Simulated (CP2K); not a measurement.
# NEXAFS of ethynylallene from linear-response TDDFT, part 3 of 3

Wanted: line positions and strengths at the C K edge of ethynylallene.

CP2K 2026.2; core excitations of ethynylallene by linear-response TDDFT with core-valence separation.

So far. Step 4 (GW2X correction, C K edge): Against PBEh(45%) in aug-cc-pVDZ, the leading lines move by +5.96 eV (C1, to 287.51), +5.81 eV (C2, to 287.80), +5.86 eV (C3, to 287.85), +5.53 eV (C4, to 286.92) and +6.15 eV (C5, to 287.74). Step 6 (Another basis, C K edge): Against PBEh(45%) in aug-cc-pVDZ, the leading lines move by -0.35 eV (C1, to 281.20), -0.38 eV (C2, to 281.61), -0.35 eV (C3, to 281.64), -0.37 eV (C4, to 281.02) and -0.35 eV (C5, to 281.24); the strength of C1's goes from 0.0420 to 0.0445.

### 7. Full TDDFT, C K edge

Level of this step: core excitations by linear-response TDDFT with core-valence separation, all-electron GAPW, PBEh(45%) (CP2K).

Changed: the Tamm–Dancoff approximation dropped. The orbitals of the earlier run with this functional and basis are copied in, so most of the SCF is skipped.

run.inp

```
&GLOBAL
  PROJECT mol
  RUN_TYPE ENERGY
  PRINT_LEVEL LOW
  PREFERRED_DIAG_LIBRARY SCALAPACK
&END GLOBAL
&FORCE_EVAL
  &DFT
    BASIS_SET_FILE_NAME EMSL_BASIS_SETS
    POTENTIAL_FILE_NAME POTENTIAL
    AUTO_BASIS RI_XAS MEDIUM
    CHARGE 0
    &MGRID
      CUTOFF 300
      REL_CUTOFF 50
      NGRIDS 5
    &END MGRID
    &QS
      METHOD GAPW
    &END QS
    &POISSON
      PERIODIC NONE
      PSOLVER WAVELET
    &END POISSON
    &SCF
      SCF_GUESS RESTART
      EPS_SCF 1.0E-07
      MAX_SCF 60
    &END SCF
    &XC
      &XC_FUNCTIONAL
        &HYB_GGA_XC_PBEH
          _BETA 0.45
        &END HYB_GGA_XC_PBEH
      &END XC_FUNCTIONAL
      &HF
        FRACTION 0.45
        &MEMORY
          MAX_MEMORY 4800
        &END MEMORY
      &END HF
    &END XC
    &XAS_TDP
      &DONOR_STATES
        DEFINE_EXCITED BY_INDEX
        ATOM_LIST 1 2 3 4 5
        STATE_TYPES 1s 1s 1s 1s 1s
        N_SEARCH 5
        LOCALIZE
      &END DONOR_STATES
      TAMM_DANCOFF F
      N_EXCITED 30
      GRID C 150 200
      &KERNEL
        RI_REGION 3
        &XC_FUNCTIONAL
          &HYB_GGA_XC_PBEH
            _BETA 0.45
          &END HYB_GGA_XC_PBEH
        &END XC_FUNCTIONAL
        &EXACT_EXCHANGE
          FRACTION 0.45
        &END EXACT_EXCHANGE
      &END KERNEL
    &END XAS_TDP
    &LOCALIZE
    &END LOCALIZE
  &END DFT
  &SUBSYS
    &CELL
      ABC 15 15 15
      PERIODIC NONE
    &END CELL
    &TOPOLOGY
      &CENTER_COORDINATES
      &END CENTER_COORDINATES
    &END TOPOLOGY
    &COORD
      C     2.518185    0.665995    0.337277
      C     1.510432    0.084102   -0.013033
      C     0.355100   -0.619495   -0.449164
      C    -0.882972   -0.272066   -0.141472
      C    -2.113127    0.054729    0.146858
      H     3.396868    1.190597    0.649585
      H     0.508768   -1.503421   -1.078131
      H    -2.681286    0.740430   -0.486454
      H    -2.611968   -0.340872    1.034534
    &END COORD
    &KIND C
      BASIS_SET aug-cc-pVDZ
      POTENTIAL ALL
    &END KIND
    &KIND H
      BASIS_SET aug-cc-pVDZ
      POTENTIAL ALL
    &END KIND
  &END SUBSYS
&END FORCE_EVAL
```

Command:

```
$ OMP_NUM_THREADS=2 cp2k.psmp -i run.inp -o run.out
```

Numbers of over 12 decimals in the logs are rounded to 6 here.

Log:

```text
 [... SCF ...]
 Total energy:                                              -192.590761
 [...]
  # Start of calculations for donor state of type 1s for atom   3 of kind C
    The following localized MO(s) have been associated with the donor state(s)
    based on the overlap with the components of a minimal STO basis:
                                             Spin   MO index     overlap(sum)
                                                1          2          0.98126
[...]
Mulliken population analysis retricted to the associated MO(s) yields:
                                                  Spin  MO index     charge
                                                     1         4      0.985
    Calculations done:
    First singlet XAS excitation energy (eV):                281.990165
  !===========================================================================!
  !     End of TDDFPT driven X-rays absorption spectroscopy calculations      !
  !===========================================================================!
 ENERGY| Total FORCE_EVAL ( QS ) energy [hartree]           -192.590761
```

It took 37 s on 2 threads of Arm Neoverse V1, shared host; peak memory 2 GiB.

Against PBEh(45%) in aug-cc-pVDZ, the leading lines stay where they were.

### 8. A changed run, C K edge

In this try the input is made faulty on purpose, to show what that does.

run.inp

```
&GLOBAL
  PROJECT mol
  RUN_TYPE ENERGY
  PRINT_LEVEL LOW
  PREFERRED_DIAG_LIBRARY SCALAPACK
&END GLOBAL
&FORCE_EVAL
  &DFT
    BASIS_SET_FILE_NAME EMSL_BASIS_SETS
    POTENTIAL_FILE_NAME POTENTIAL
    AUTO_BASIS RI_XAS MEDIUM
    CHARGE 0
    &MGRID
      CUTOFF 300
      REL_CUTOFF 50
      NGRIDS 5
    &END MGRID
    &QS
      METHOD GAPW
    &END QS
    &POISSON
      PERIODIC NONE
      PSOLVER WAVELET
    &END POISSON
    &SCF
      SCF_GUESS RESTART
      EPS_SCF 1.0E-07
      MAX_SCF 60
    &END SCF
    &XC
      &XC_FUNCTIONAL
        &HYB_GGA_XC_PBEH
          _BETA 0.45
        &END HYB_GGA_XC_PBEH
      &END XC_FUNCTIONAL
      &HF
        FRACTION 0.45
        &MEMORY
          MAX_MEMORY 4800
        &END MEMORY
      &END HF
    &END XC
    &XAS_TDP
      &DONOR_STATES
        DEFINE_EXCITED BY_INDEX
        ATOM_LIST 1 2 3 4 5
        STATE_TYPES 1s 1s 1s 1s 1s
        N_SEARCH 5
        LOCALIZE
      &END DONOR_STATES
      TAMM_DANCOFF T
      N_EXCITED 30
      GRID C 10 15
      &KERNEL
        RI_REGION 3
        &XC_FUNCTIONAL
          &HYB_GGA_XC_PBEH
            _BETA 0.45
          &END HYB_GGA_XC_PBEH
        &END XC_FUNCTIONAL
        &EXACT_EXCHANGE
          FRACTION 0.45
        &END EXACT_EXCHANGE
      &END KERNEL
    &END XAS_TDP
    &LOCALIZE
    &END LOCALIZE
  &END DFT
  &SUBSYS
    &CELL
      ABC 15 15 15
      PERIODIC NONE
    &END CELL
    &TOPOLOGY
      &CENTER_COORDINATES
      &END CENTER_COORDINATES
    &END TOPOLOGY
    &COORD
      C     2.518185    0.665995    0.337277
      C     1.510432    0.084102   -0.013033
      C     0.355100   -0.619495   -0.449164
      C    -0.882972   -0.272066   -0.141472
      C    -2.113127    0.054729    0.146858
      H     3.396868    1.190597    0.649585
      H     0.508768   -1.503421   -1.078131
      H    -2.681286    0.740430   -0.486454
      H    -2.611968   -0.340872    1.034534
    &END COORD
    &KIND C
      BASIS_SET aug-cc-pVDZ
      POTENTIAL ALL
    &END KIND
    &KIND H
      BASIS_SET aug-cc-pVDZ
      POTENTIAL ALL
    &END KIND
  &END SUBSYS
&END FORCE_EVAL
```

Log:

```text
 [... SCF ...]
 Total energy:                                              -192.590761
 [...]
  # Start of calculations for donor state of type 1s for atom   3 of kind C
    The following localized MO(s) have been associated with the donor state(s)
    based on the overlap with the components of a minimal STO basis:
                                             Spin   MO index     overlap(sum)
                                                1          2          0.98126
[...]
Mulliken population analysis retricted to the associated MO(s) yields:
                                                  Spin  MO index     charge
                                                     1         4      0.985
    Calculations done:
    First singlet XAS excitation energy (eV):                282.000204
  !===========================================================================!
  !     End of TDDFPT driven X-rays absorption spectroscopy calculations      !
  !===========================================================================!
 ENERGY| Total FORCE_EVAL ( QS ) energy [hartree]           -192.590761
```

It took 20 s on 2 threads; peak memory 1.9 GiB.

The input has a fault: the atomic grid of the kernel is far too coarse. Against PBEh(45%) in aug-cc-pVDZ, the leading lines move by +0.02 eV (C1, to 281.57), +0.01 eV (C2, to 282.00), +0.01 eV (C3, to 282.00), +0.01 eV (C4, to 281.40) and +0.02 eV (C5, to 281.61).

| atom | energy (eV) | states | strength, one atom |
| --- | --- | --- | --- |
| C1 (bonded to C and H) | 281.57 | 1 | 0.0418 |
|  | 282.10 | 1 | 0.0470 |
|  | 284.37 | 1 | 0.0053 |
|  | 284.87 | 1 | 0.0027 |
| C2 (bonded to 2 C) | 282.00 | 1 | 0.0322 |
|  | 282.31 | 1 | 0.0504 |
|  | 284.62 | 1 | 0.0060 |
|  | 285.09 | 1 | 0.0241 |
| C3 (bonded to 2 C and H) | 282.00 | 1 | 0.0384 |
|  | 283.98 | 1 | 0.0032 |
|  | 285.23 | 1 | 0.0029 |
|  | 286.17 | 1 | 0.0053 |
| C4 (bonded to 2 C) | 281.40 | 1 | 0.0568 |
|  | 281.84 | 1 | 0.0570 |
|  | 286.77 | 1 | 0.0021 |
|  | 289.00 | 1 | 0.0031 |
| C5 (bonded to C and 2 H) | 281.61 | 1 | 0.0476 |
|  | 283.07 | 1 | 0.0016 |
|  | 284.48 | 1 | 0.0035 |
|  | 285.42 | 1 | 0.0157 |

### 9. The C K edge level by level

| level | exact exchange (%) | C1 (eV) | C2 (eV) | C3 (eV) | C4 (eV) | C5 (eV) |
| --- | --- | --- | --- | --- | --- | --- |
| PBE | 0 | 267.72 | 269.88* | 268.68 | 268.75 | 268.77 |
| PBEh(45%) | 45 | 281.55 | 281.99 | 281.99 | 281.39 | 281.59 |
| PBEh(45%) + GW2X | 45 | 287.51 | 287.80 | 287.85 | 286.92 | 287.74 |

Leading lines; a star marks one with a weaker line over the strength cut below it.

### 10. What came out

* C 1s ionisation energy, PBEh(45%) + GW2X: C1 292.02, C2 292.21, C3 292.89, C4 292.70 and C5 292.68 eV
* C K edge, leading lines, PBEh(45%) + GW2X: C1 287.51 eV, C2 287.80 eV, C3 287.85 eV, C4 286.92 eV and C5 287.74 eV

At the C K edge the leading line of C1 moves from 267.7 eV (PBE) to 281.6 eV (PBEh(45%)); with GW2X it lies at 287.5 eV (PBEh(45%)). At PBEh(45%) + GW2X the leading lines run from C4 (bonded to 2 C) to C3 (bonded to 2 C and H) over 0.93 eV. Lines are vertical, at one geometry, with no vibrational structure. GW2X ionisation energies and lines can be off by 1 to 2 eV either way, and a good line position may hide errors that cancel. These values hold no scalar relativity, about 0.1 eV for C 1s. Rydberg lines, and the discretised continuum above threshold, depend on the basis and the box.

[Banner, clock and machine lines of the logs are left out without a mark of their own.]

[Logs are printed without paths, hosts, clocks, repeated set-up lines and the standing remarks that a program may print on its own settings, such as how far it seeks lower states.]

[Hosts, paths, dates, database ids (printed as entryN), source tags and the programs' standing remarks are cut or masked in the printed files.]
